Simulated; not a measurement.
# From PBEsol to G0W0: CF/CF (chair bilayer)

Aim: the quasiparticle gap of CF/CF (chair bilayer), starting from PBEsol.

Calculated with an electronic-structure code; PBEsol, then G0W0 on it, plane waves, PAW.

## (1) The structure

The cell holds 8 atoms: 4 C and 4 F. Cell: a = 2.610 Å, b = 2.610 Å, c = 45.600 Å, α = 90.0°, β = 90.0°, γ = 120.0°. Regions: layer 1 (CF), 4 atoms (2 C and 2 F); layer 2 (CF), 4 atoms (2 C and 2 F). Vacuum lies along c.

The start is a generated structure, not a measured one. The Coulomb interaction is cut off across the vacuum.

## (2) Relaxation

A relaxation at this level of theory: leftover forces would pass straight into the levels.

This step: DFT, PBEsol-D3(BJ), plane waves, PAW; PAW set soft_1.

input.yaml

```yaml
crystal:
  lattice:
    - [2.61, 0.0, 0.0]
    - [-1.305, 2.2603263039, 0.0]
    - [0.0, 0.0, 45.6]
  atoms:
    - { symbol: C, position: [0.3333333333, 0.6666666667, 0.4401315789] }
    - { symbol: C, position: [0.6666666667, 0.3333333333, 0.4291666667] }
    - { symbol: F, position: [0.3333333333, 0.6666666667, 0.4703947368] }
    - { symbol: F, position: [0.6666666667, 0.3333333333, 0.3989035087] }
    - { symbol: C, position: [0.6666666667, 0.3333333333, 0.5708333333] }
    - { symbol: C, position: [0.0, 0.0, 0.5598684211] }
    - { symbol: F, position: [0.6666666667, 0.3333333333, 0.6010964913] }
    - { symbol: F, position: [0.0, 0.0, 0.5296052632] }
  periodic: [true, true, false]
kpoints:
  mp_grid: { grid: [9, 9, 1] }
hamiltonian:
  xc: pbesol
  dispersion: d3bj
  pseudopotentials: { kind: paw, paw: { folder: soft_1 }, xc_functional: pbe }
scf:
  occupations: { method: fermi_dirac, width: 0.02 }
relax:
  f_tol: 0.01
  max_steps: 100
  cell: {}
output:
  write_density: true
  write_potential: true
  elf: true
  volumetric_format: npy
```

The run is started by

```bash
$ dft run input.yaml --threads 4 --pin off --max-ram 17510MiB --backend cpu --events-out ev --progress --plain --runs-dir out
```

Numbers of over 12 decimals in the logs are rounded to 6 here.

The log of the run:

```text
Engine: dft, aarch64-unknown-linux-gnu
Pseudopotentials: kind: paw
Pseudopotential: C, paw, valence charge 4, recommended cutoff 420 eV (normal), soft_1/C.paw
Pseudopotential: F, paw, valence charge 7, recommended cutoff 420 eV (normal), soft_1/F.paw
Functional definition: PBEsol
  exchange = pbesol_x
  correlation = pbesol_c
Crystal: 8 atoms, lattice volume = 269.015 Å³
Basis set: ecut = 420 eV, 5391 PW (Γ), exchange–correlation on 36×36×640 points (8 copies of the dense FFT grid, shifted against one another)
Bands: 30, of which v1, the nominal top of the filled ones, is band 22 counted from 1 (21 counted from 0)
Symmetry: 12 space group operations
Space group: P-3m1 (ITA 164), of the structure as read, at distance tolerance 6.5e-5 Å
k-points: 12 of 81
Non-local potential: C, projectors of the file, l = 0: 2, l = 1: 2, l = 2: 1
Non-local potential: F, projectors of the file, l = 0: 2, l = 1: 2, l = 2: 1
PAW form: soft (Blöchl's): semilocal exchange-correlation on the pseudo side does not see the compensation charge
PAW frozen core: C, regenerated for the run's functional, and the local potential with it (the file was generated under x = pbe(κ = 0.804, μ = 0.219515), c = pbe(β = 0.066725))
PAW frozen core: F, regenerated for the run's functional, and the local potential with it (the file was generated under x = pbe(κ = 0.804, μ = 0.219515), c = pbe(β = 0.066725))
PAW one-centre angular grid: C, 110 points (default); XC on 64 Gauss nodes
PAW one-centre angular grid: F, 110 points (default); XC on 64 Gauss nodes
Initial density: superposition of atomic densities (neutral atoms: chi_scale 0, normalization atom)
Initial wavefunctions: pseudopotential atomic-orbital guess
Functional: x = pbesol(κ = 0.804, μ = 0.123457), c = pbesol(β = 0.046)
SCF iter   1: F=—  HF=-4186.275156 eV  |F-HF|=—  |Δ(HF+E_count)|=         —  Δρ=6.16e-2  dr2=4.44e0  ethr=3.10e-3  ⟨swp⟩=11.7  Hψ=2496  notcnv=0
preconditioner: auto → Resta (q_TF=auto, 2.018 Å⁻¹)  ε∞=1.7  [insulator: Δε(μ)=3.477 eV  Ē_g=18.574 eV  σ=0.020 eV  W_gap=1.00  n_scr=28 (ndim 8)  ℏωp=15.0 eV  f_vac=0.738  D(μ)=0.00/eV (n_scr^D=0)  ε∞_Penn≈1.7  vacuum switching on, ρ_ref=2.5e-2 e/Å³]
SCF iter   2: F=—  HF=-4185.092637 eV  |F-HF|=—  |Δ(HF+E_count)|=    1.18e0  Δρ=2.92e-2  dr2=8.17e-1  ethr=3.10e-3  ⟨swp⟩=2.7  Hψ=796  notcnv=0  defer=38
SCF iter   3: F=—  HF=-4184.923280 eV  |F-HF|=—  |Δ(HF+E_count)|=   1.69e-1  Δρ=1.17e-2  dr2=2.21e-1  ethr=1.86e-3  ⟨swp⟩=3.4  Hψ=799  notcnv=0  defer=40
SCF iter   4: F=—  HF=-4184.878425 eV  |F-HF|=—  |Δ(HF+E_count)|=   4.49e-2  Δρ=1.46e-3  dr2=2.28e-3  ethr=5.03e-4  ⟨swp⟩=2.7  Hψ=754  notcnv=0  defer=40
SCF iter   5: F=—  HF=-4184.878248 eV  |F-HF|=—  |Δ(HF+E_count)|=   1.77e-4  Δρ=3.76e-4  dr2=2.89e-4  ethr=5.19e-6  ⟨swp⟩=3.4  Hψ=953  notcnv=0  defer=40
SCF iter   6: F=—  HF=-4184.878222 eV  |F-HF|=—  |Δ(HF+E_count)|=   2.55e-5  Δρ=2.04e-4  dr2=1.31e-4  ethr=6.57e-7  ⟨swp⟩=3.6  Hψ=807  notcnv=0  defer=40
SCF iter   7: F=—  HF=-4184.878206 eV  |F-HF|=—  |Δ(HF+E_count)|=   1.64e-5  Δρ=4.28e-5  dr2=1.86e-6  ethr=2.98e-7  ⟨swp⟩=2.5  Hψ=511  notcnv=0  defer=40
SCF iter   8: F=—  HF=-4184.878283 eV  |F-HF|=—  |Δ(HF+E_count)|=   7.70e-5  Δρ=9.49e-6  dr2=1.20e-7  ethr=4.23e-9  ⟨swp⟩=3.2  Hψ=787  notcnv=0  defer=40
SCF iter   9: F=-4184.878283 eV  HF=-4184.878283 eV  |F-HF|=4.80e-9  |Δ(HF+E_count)|=   8.33e-8  Δρ=2.77e-6  dr2=1.44e-8  ethr=2.27e-10  ⟨swp⟩=13.0  Hψ=3206  notcnv=0
SCF 1 converged in 9 iterations: F = -4184.878283 eV  dr2 = 1.44e-8
  greatest PAW one-centre occupation: 0.933 electrons in one spin orbital (limit 2), on the F atom at site 7 (counted from 0), in its partial waves of l = 0
relax step   1: F+E_penalty+E_count = -4184.87828270 eV  Δ(F+E_penalty+E_count) = +0.000e0 eV  max|allowed force component| = 7.383e-1 eV/Å  Δτ_max = 0.0000 Å  P = -6.775 N/m  Ω = 269.015 Å³  fix = [c, alpha, beta]  reactions: c -0.000 N/m  (9 SCF iters, dr2 threshold 1.00e-7 eV, accepted)
[... from here on, the SCF cycles and remarks between the steps are left out ...]
relax step   2: F+E_penalty+E_count = -4184.93335270 eV  Δ(F+E_penalty+E_count) = -5.507e-2 eV  max|allowed force component| = 2.569e-1 eV/Å  Δτ_max = 0.0315 Å  P = -3.024 N/m  Ω = 265.445 Å³  energy of the carried Pulay correction = +4.511e-3 eV  fix = [c, alpha, beta]  reactions: c -0.000 N/m  (7 SCF iters, dr2 threshold 8.00e-7 eV, accepted)
relax step   3: F+E_penalty+E_count = -4184.94661019 eV  Δ(F+E_penalty+E_count) = -1.326e-2 eV  max|allowed force component| = 1.801e-2 eV/Å  Δτ_max = 0.0264 Å  P = +0.574 N/m  Ω = 262.099 Å³  energy of the carried Pulay correction = +8.794e-3 eV  fix = [c, alpha, beta]  reactions: c +0.000 N/m  (7 SCF iters, dr2 threshold 8.00e-7 eV, accepted)
relax step   4: F+E_penalty+E_count = -4184.94613465 eV  Δ(F+E_penalty+E_count) = +4.755e-4 eV  max|allowed force component| = 1.336e-2 eV/Å  Δτ_max = 0.0046 Å  P = -0.017 N/m  Ω = 262.667 Å³  energy of the carried Pulay correction = +8.064e-3 eV  fix = [c, alpha, beta]  reactions: c -0.000 N/m  (6 SCF iters, dr2 threshold 2.23e-7 eV, accepted)
relax step   5: F+E_penalty+E_count = -4184.94618097 eV  Δ(F+E_penalty+E_count) = -4.632e-5 eV  max|allowed force component| = 3.599e-3 eV/Å  Δτ_max = 0.0019 Å  P = +0.000 N/m  Ω = 262.643 Å³  energy of the carried Pulay correction = +8.094e-3 eV  fix = [c, alpha, beta]  reactions: c +0.000 N/m  (6 SCF iters, dr2 threshold 1.12e-8 eV, accepted)
relax step   6: F+E_penalty+E_count = -4184.93952115 eV  Δ(F+E_penalty+E_count) = +6.660e-3 eV  max|allowed force component| = 3.259e-3 eV/Å  Δτ_max = 0.0000 Å  P = -0.305 N/m  Ω = 262.643 Å³  fix = [c, alpha, beta]  reactions: c -0.000 N/m  stress off target by 3.05e-1 N/m on what of the cell is left free  SCF on the basis re-selected at this cell (its energy is not comparable with the rows above)  (7 SCF iters)
relax step   7: F+E_penalty+E_count = -4184.93994212 eV  Δ(F+E_penalty+E_count) = -4.210e-4 eV  max|allowed force component| = 1.233e-2 eV/Å  Δτ_max = 0.0043 Å  P = +0.005 N/m  Ω = 262.354 Å³  energy of the carried Pulay correction = +3.617e-4 eV  fix = [c, alpha, beta]  reactions: c +0.000 N/m  (6 SCF iters, dr2 threshold 6.29e-8 eV, accepted)
relax step   8: F+E_penalty+E_count = -4184.93994152 eV  Δ(F+E_penalty+E_count) = +5.970e-7 eV  max|allowed force component| = 9.919e-5 eV/Å  Δτ_max = 0.0008 Å  P = -0.000 N/m  Ω = 262.358 Å³  energy of the carried Pulay correction = +3.569e-4 eV  fix = [c, alpha, beta]  reactions: c -0.000 N/m  (6 SCF iters, dr2 threshold 9.50e-9 eV, accepted)
relax step   9: F+E_penalty+E_count = -4184.93962641 eV  Δ(F+E_penalty+E_count) = +3.151e-4 eV  max|allowed force component| = 1.248e-4 eV/Å  Δτ_max = 0.0000 Å  P = -0.006 N/m  Ω = 262.358 Å³  fix = [c, alpha, beta]  reactions: c -0.000 N/m  stress off target by 5.96e-3 N/m on what of the cell is left free  SCF on the basis re-selected at this cell (its energy is not comparable with the rows above)  (6 SCF iters)
basis re-selected at this cell: Δ(F+E_penalty+E_count) = +3.151e-4 eV, ΔP = -0.006 N/m vs the last step (what re-selecting the basis moved, of the pressure what is left beyond the Pulay correction that the steps carried, after the strain that the cell walked since its last selection, with what the two solves' SCF thresholds leave and, on support functions, any second-order correction that the steps lacked; it is no m [...]
WARN: The output density's exchange-correlation potential varies sharply where the density is thin. Do not read a vacuum level from v_tot or v_xc, or from such a field of the output density. On a cell that repeats whose density bears no net charge and no dipole along the vacuum's axis use v_es (v_loc + v_h of the components); under efield.dipole_correction with no amplitude use v_es + v_field, which holds any externa [...]
SCF converged after 6 iterations
Free energy (F): -4184.939626 eV
Harris-Foulkes:  -4184.939626 eV  (|F-HF|=1.75e-10)
Internal energy: -4184.939626 eV  (E = F + TS)
E sigma→0 (E₀):  -4184.939626 eV
Fermi energy:    -6.080538 eV
--- Per-component energies (eV) ---
  E_band       = -766.016235
  E_kinetic    = 1138.645523
  E_local      = -236648.802340  (includes V_loc(G=0)·N_el)
  E_nonlocal   = 441.848001
  E_hartree    = 117620.783862
  E_xc         = -487.863779
  E_vxc        = -619.635496  (∫ρ·V_xc dr)
  E_paw        = -1174.958312  (= ΣΔE_a)
  E_vpaw       = -319.642488  (= ΣTr[D̂ρ^β])
  E_aug_tail   = 0.002751  (compensation charges beyond the density's cutoff)
  E_ewald      = 114925.537150
  E_disp       = -0.386656  (pairwise vdW)
  E_core_change = 0.254173  (= ΣΔE_core)
  E_smearing   = -0.000000  (= −TS)
  E_closure    = 0.000000  (closes the sum)
  Σ components = -4184.939626   (vs F -4184.939626, Δ=0.00e0)
--- Forces (eV/Å), atoms counted from 1 ---
  atom   1  C      0.00000000    -0.00000000    -0.00005287
  atom   2  C      0.00000000     0.00000000    -0.00009228
  atom   3  F      0.00000000     0.00000000    -0.00000088
  atom   4  F     -0.00000000    -0.00000000     0.00012480
  atom   5  C     -0.00000000    -0.00000000     0.00009228
  atom   6  C      0.00000000     0.00000000     0.00005287
  atom   7  F      0.00000000     0.00000000    -0.00012480
  atom   8  F     -0.00000000    -0.00000000     0.00000088
  max |Σ_I F_I| component: 6.94e-18 eV/Å
--- 2D stress c σ (N/m, compression-positive) ---
       -0.005957       0.000000      -0.000000
        0.000000      -0.005957       0.000000
       -0.000000       0.000000      -0.000000
  P = ½ c Tr σ = -0.0060 N/m
--- Band table (eV; the first three rows and the last of 12) ---
  k-point 0: bands = [... 18 lower, -7.5775, -7.5775, -7.5693, -7.5693, -4.6158, -4.3306, -0.1662, -0.1571, ... 4 higher]
  k-point 1: bands = [... 18 lower, -8.3584, -8.3511, -7.8685, -7.8574, -3.9996, -3.7228, -0.0806 (-0.0807°), -0.0515 (-0.0515°), ... 4 higher]
  k-point 2: bands = [... 18 lower, -9.8006, -9.7638, -8.4018, -8.3840, -3.0727, -2.9018, 0.1559 (0.1559°), 0.2940 (0.2940°), ... 4 higher]
  k-point 11: bands = [... 18 lower, -11.3863, -11.3215, -10.7232, -10.7232, 1.4093, 1.4110, 1.4110, 1.4215, ... 4 higher]
  ° read free of the cell's end (the report's vacuum.weakly_bound_levels)
--- Relaxed structure (7 steps of the walk, 7 accepted, 2 SCFs on fresh bases) ---
  F+E_penalty+E_count = -4184.93962641 eV   max|allowed force component| = 1.248e-4 eV/Å   (the final SCF, on the basis selected at the relaxed cell)
  cell:  # Å, volume = 262.3582 Å³
    - [2.577506, 0.0, 0]
    - [-1.288753, 2.232185, 0]
    - [0, 0, 45.6]
  atoms:
    - { symbol: C, position: [0.333333, 0.666667, 0.441099] }
    - { symbol: C, position: [0.666667, 0.333333, 0.430282] }
    - { symbol: F, position: [0.333333, 0.666667, 0.470994] }
    - { symbol: F, position: [0.666667, 0.333333, 0.400381] }
    - { symbol: C, position: [0.666667, 0.333333, 0.569718] }
    - { symbol: C, position: [1.4626756320672913e-19, 1.387778780943006e-17, 0.558901] }
    - { symbol: F, position: [0.666667, 0.333333, 0.599619] }
    - { symbol: F, position: [9.711070334628377e-19, 1.387778780943006e-17, 0.529006] }
```

Wall time 13 s (4 threads of Arm Neoverse V2, shared host); peak memory 0.6 GiB; 45 s of CPU time.

Relaxation path:

| step | energy less that of the first step (eV) | largest force component (eV/Å) | volume (Å³) |
| --- | --- | --- | --- |
| 1 | 0.0000 | 0.7383 | 269.01 |
| 2 | -0.0551 | 0.2569 | 265.44 |
| 3 | -0.0683 | 0.0180 | 262.10 |
| 4 | -0.0679 | 0.0134 | 262.67 |
| 5 | -0.0679 | 0.0036 | 262.64 |
| 6* | -0.0612 | 0.0033 | 262.64 |
| 7 | -0.0617 | 0.0123 | 262.35 |
| 8 | -0.0617 | 0.0001 | 262.36 |
| 9* | -0.0613 | 0.0001 | 262.36 |

Relaxation steps marked * repeat the geometry before them on a plane-wave basis chosen anew for their cell, so energy and pressure can jump there.

The run keeps the 12 symmetry operations that it works with, so distortions that break them were not tested.

| cell as run | before | after | change |
| --- | --- | --- | --- |
| a (Å) | 2.610 | 2.578 | -1.2 % |
| b (Å) | 2.610 | 2.578 | -1.2 % |

The atoms that moved most (Å, along periodic axes as changes of fractional coordinates times the final cell, across vacuum about the mean position):

| atom | dx | dy | dz | length |
| --- | --- | --- | --- | --- |
| F7 | 0.000 | 0.000 | -0.067 | 0.067 |
| F4 | 0.000 | 0.000 | 0.067 | 0.067 |
| C2 | 0.000 | 0.000 | 0.051 | 0.051 |
| C5 | 0.000 | 0.000 | -0.051 | 0.051 |
| C1 | 0.000 | 0.000 | 0.044 | 0.044 |
| C6 | 0.000 | 0.000 | -0.044 | 0.044 |
| F3 | 0.000 | 0.000 | 0.027 | 0.027 |
| F8 | 0.000 | 0.000 | -0.027 | 0.027 |

## (3) Bands along the symmetry lines

The cheap functional maps the bands first; the places of the edges decide which points the dearer methods must see.

This step: DFT, PBEsol, plane waves, PAW; PAW set soft_1.

The cell differs from the one that the last finished run ended in (c 45.600 → 41.400 Å).

input.yaml

```yaml
crystal:
  lattice:
    - [2.5775055562, 0.0, 0.0]
    - [-1.2887527781, 2.2321852901, 0.0]
    - [0.0, 0.0, 41.4]
  atoms:
    - { symbol: C, position: [0.3333333333, 0.6666666667, 0.435123484] }
    - { symbol: C, position: [0.6666666667, 0.3333333333, 0.4232093919] }
    - { symbol: F, position: [0.3333333333, 0.6666666667, 0.4680511874] }
    - { symbol: F, position: [0.6666666667, 0.3333333333, 0.3902742307] }
    - { symbol: C, position: [0.6666666667, 0.3333333333, 0.5767906081] }
    - { symbol: C, position: [0.0, 0.0, 0.564876516] }
    - { symbol: F, position: [0.6666666667, 0.3333333333, 0.6097257693] }
    - { symbol: F, position: [0.0, 0.0, 0.5319488126] }
  periodic: [true, true, false]
kpoints:
  mp_grid: { grid: [9, 9, 1] }
  band_path:
    path:
      - [0, 0, 0]
      - [0.5, 0, 0]
      - [0.3333333333333, 0.3333333333333, 0]
      - [0, 0, 0]
    npoints: 10
hamiltonian:
  xc: pbesol
  pseudopotentials: { kind: paw, paw: { folder: soft_1 }, xc_functional: pbe }
scf:
  occupations: { method: fermi_dirac, width: 0.02 }
  n_extra_bands: 6
output:
  eigenvalues: true
  forces: true
  stress: true
  write_density: true
  write_potential: true
  elf: true
  volumetric_format: npy
```

The log of the run:

```text
[...]
Crystal: 8 atoms, lattice volume = 238.194 Å³
Basis set: ecut = 420 eV, 4765 PW (Γ), exchange–correlation on 36×36×576 points (8 copies of the dense FFT grid, shifted against one another)
Bands: 28, of which v1, the nominal top of the filled ones, is band 22 counted from 1 (21 counted from 0)
Symmetry: 12 space group operations
[...]
k-points: 12 of 81
[...]
SCF iter   1: F=—  HF=-4186.013532 eV  |F-HF|=—  |Δ(HF+E_count)|=         —  Δρ=6.62e-2  dr2=4.53e0  ethr=3.10e-3  ⟨swp⟩=11.8  Hψ=2447  notcnv=0
[...]
SCF iter   9: F=-4184.552892 eV  HF=-4184.552892 eV  |F-HF|=7.30e-8  |Δ(HF+E_count)|=   3.28e-7  Δρ=5.01e-6  dr2=9.65e-8  ethr=2.27e-10  ⟨swp⟩=25.4  Hψ=4287  notcnv=0
SCF 1 converged in 9 iterations: F = -4184.552892 eV  dr2 = 9.65e-8
[...]
NSCF: frozen V_eff on 31 k-points
[...]
SCF converged after 9 iterations
Free energy (F): -4184.552892 eV
[...]
Internal energy: -4184.552892 eV  (E = F + TS)
E sigma→0 (E₀):  -4184.552892 eV
Fermi energy:    -6.080775 eV
[...]
--- Forces (eV/Å), atoms counted from 1 ---
  atom   1  C      0.00000000    -0.00000000    -0.00968787
  atom   2  C      0.00000000     0.00000000    -0.01084401
  atom   3  F      0.00000000     0.00000000    -0.00372137
  atom   4  F      0.00000000    -0.00000000    -0.01133476
  atom   5  C      0.00000000    -0.00000000     0.01084401
  atom   6  C      0.00000000     0.00000000     0.00968787
  atom   7  F      0.00000000     0.00000000     0.01133476
  atom   8  F      0.00000000    -0.00000000     0.00372137
  max |Σ_I F_I| component: 3.70e-17 eV/Å
--- 2D stress c σ (N/m, compression-positive) ---
        1.090926       0.000000       0.000000
        0.000000       1.090926       0.000000
        0.000000       0.000000       0.000000
  P = ½ c Tr σ = 1.0909 N/m
--- Band table (eV; the first three rows and the last of 12) ---
  k-point 0: bands = [... 18 lower, -7.5777, -7.5777, -7.5695, -7.5695, -4.6160, -4.3308, -0.1574, -0.1477, ... 2 higher]
  k-point 1: bands = [... 18 lower, -8.3586, -8.3513, -7.8688, -7.8577, -3.9999, -3.7231, -0.0806 (-0.0809°), -0.0514 (-0.0518°), ... 2 higher]
  k-point 2: bands = [... 18 lower, -9.8009, -9.7641, -8.4020, -8.3842, -3.0730, -2.9021, 0.1556 (0.1556°), 0.2937 (0.2937°), ... 2 higher]
  k-point 11: bands = [... 18 lower, -11.3864, -11.3220, -10.7234, -10.7234, 1.4091, 1.4106, 1.4106, 1.4214, ... 2 higher]
  ° read free of the cell's end (the report's vacuum.weakly_bound_levels)
```

The job ended after 2.9 s (4 threads; peak memory 0.56 GiB).

This step gave:

| Quantity | Value |
| --- | --- |
| filled bands | 22 |
| gap | 2.954 eV |
| valence top at | Γ |
| conduction bottom at | Γ |
| least direct gap | 2.954 eV |
| cell height | 41.4 Å |
| thickness between outer atoms | 9.085 Å |
| ionisation potential (top face) | 7.569 eV |
| electron affinity (top face) | 4.616 eV |

The gap is direct, at Γ.

The electronic bands at the labelled points (eV, zero at the top of the highest nominally filled band):

| point | band 19 | band 20 | band 21 | band 22 | band 23 | band 24 | band 25 | band 26 |
| --- | --- | --- | --- | --- | --- | --- | --- | --- |
| Γ | -0.01 | -0.01 | 0.00 | 0.00 | 2.95 | 3.24 | 7.41 | 7.42 |
| halfway | -2.59 | -2.54 | -0.96 | -0.94 | 4.68 | 4.81 | 7.82 | 7.99 |
| M | -3.73 | -3.70 | -1.51 | -1.48 | 5.33 | 5.35 | 8.84 | 8.87 |
| halfway | -3.88 | -3.84 | -2.30 | -2.28 | 7.30 | 7.37 | 9.08 | 9.18 |
| K | -3.82 | -3.75 | -3.15 | -3.15 | 8.98 | 8.98 | 8.98 | 8.99 |
| halfway | -2.62 | -2.55 | -1.60 | -1.59 | 5.53 | 5.69 | 8.83 | 8.91 |
| Γ | -0.01 | -0.01 | 0.00 | 0.00 | 2.95 | 3.24 | 7.43 | 7.43 |

Electrostatic potential energy in the ca plane at fractional y = 0.333, with atoms of C and F within 0.2 Å of it. With pseudopotentials it is smooth inside the atoms' cores, unlike the true potential.

Ten even steps from '0' (-55 eV) to '9' (0 eV), each cell a mean:
```
99999999999999999997567546889999999999886457
99999999999999999983114003789999999999873004
99999999999999999971002001789999999999871002
99999999999999999984225114789999999999874115
99999999999999999998678656889999999999887568
99999999999999999999998877788899999988877788
99999999999999999999999876788899999988876789
99999999999999999999998877789999999988877788
```
Columns run along c (16.0 Å, from fractional 0.21 to 0.60 of the cell; values clipped at the 3rd and 97th percentile), rows up along a (2.6 Å). Atoms in or near the plane, at fractional coordinates: C at (0.42, 0.67), F at (0.39, 0.67), C at (0.58, 0.67).

Valence density in the ca plane at fractional y = 0.333, with atoms of C and F within 0.2 Å of it. It is the smooth field of the valence electrons, not physical close to the nuclei.

Ten steps, logarithmic in the rise over the least value, from '0' (0 e/Å³) to '9' (12 e/Å³), each cell a mean:
```
00000000000000000025654454321210000122234544
00000000000000000147975555311100000011135555
00000000000000000148986555310000000000135556
00000000000000000137875555311110000111135555
00000000000000000024543454322220000122234543
00000000000000000001222344323431001343234432
00000000000000000001111234334431001344334321
00000000000000000012222344323321001233234432
```
Columns run along c (16.0 Å, from fractional 0.21 to 0.60 of the cell), rows up along a (2.6 Å). Atoms in or near the plane, at fractional coordinates: C at (0.42, 0.67), F at (0.39, 0.67), C at (0.58, 0.67).

(Continued in part 2 of 2.)

[Paths, hosts, dates, memory and timing lines, banners, echoed tables and standing remarks are left out of the program output.]

[Logs are printed without paths, hosts, clocks, repeated set-up lines and the standing remarks that a program may print on its own settings, such as how far it seeks lower states.]

[Runs of the session that timed out or met a known fault of the program may be left out.]

[Cells called generated may have been cut or substituted from an entry of the Crystallography Open Database or the Materials Project.]

[Hosts, paths, dates, database ids (printed as entryN), source tags and the programs' standing remarks are cut or masked in the printed files.]
